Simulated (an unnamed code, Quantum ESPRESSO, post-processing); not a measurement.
# Calculated records

**Ca(111) with one reversed stacking step (an intrinsic fault): ballistic transmission**

The cell holds 20 atoms: 20 Ca. Cell: a = 3.903 Å, b = 3.903 Å, c = 63.739 Å, α = 90.0°, β = 90.0°, γ = 60.0°. It derives from Ca. Regions: left lead, 9 atoms (9 Ca); channel, 2 atoms (2 Ca); right lead, 9 atoms (9 Ca). The structure is stacked along c, and the current runs across the ab planes.

```yaml
method: plane-wave DFT, LDA, GBRV ultrasoft pseudopotentials (and 3 further levels or steps)
program: Quantum ESPRESSO 7.5, the unnamed code and post-processing
settings_of_one_run: cutoff 40 Ry, smearing, Marzari-Vanderbilt smearing, smearing width 0.01 Ry, SCF threshold 1.00e-7 Ry, gbrv-lda-1.5 potentials, 7×7×1 k-mesh, mpi ranks 4, pools 2, omp threads 1
notes: The mean rests on 10 distinct points, the heaviest weighing 0.19, and the mesh was not tested, so even the second digit is unsure. The geometry is as built, not relaxed, and the leads are short.
conductance_from_t_at_the_fermi_level_a_cell: 0.835 G₀
conductance_per_area: 490 S/μm²
lead_channels_per_spin: 1.00
the_same_conductance_by_dft: 0.854 G₀
```

The junction conducts 0.835 G₀ a cell at the Fermi level (LDA, GBRV ultrasoft). At the Fermi level the junction passes 84 % of what the leads offer.

Wall times in the study that this comes from, which may hold more runs than are used here (LDA, Ca, 20 atoms), on shared hosts:

| program | run | k-mesh | cutoff | hardware | wall time |
| --- | --- | --- | --- | --- | --- |
| unnamed code | SCF and transmission | 7×7×1 | 420 eV | 4 threads of Arm Neoverse V2 | 37 s |

Each time is that of one step. Some steps read the files of earlier runs, which need not all be listed here.

[Logs are printed without paths, hosts, clocks, repeated set-up lines and the standing remarks that a program may print on its own settings, such as how far it seeks lower states.]

[Hosts, paths, dates, database ids (printed as entryN), source tags and the programs' standing remarks are cut or masked in the printed files.]

[Maps of the electrostatic potential energy from the unnamed code leave out the sawtooth potential of an applied field or a dipole correction, so their vacuum need not be flat; planar profiles and work functions include it.]
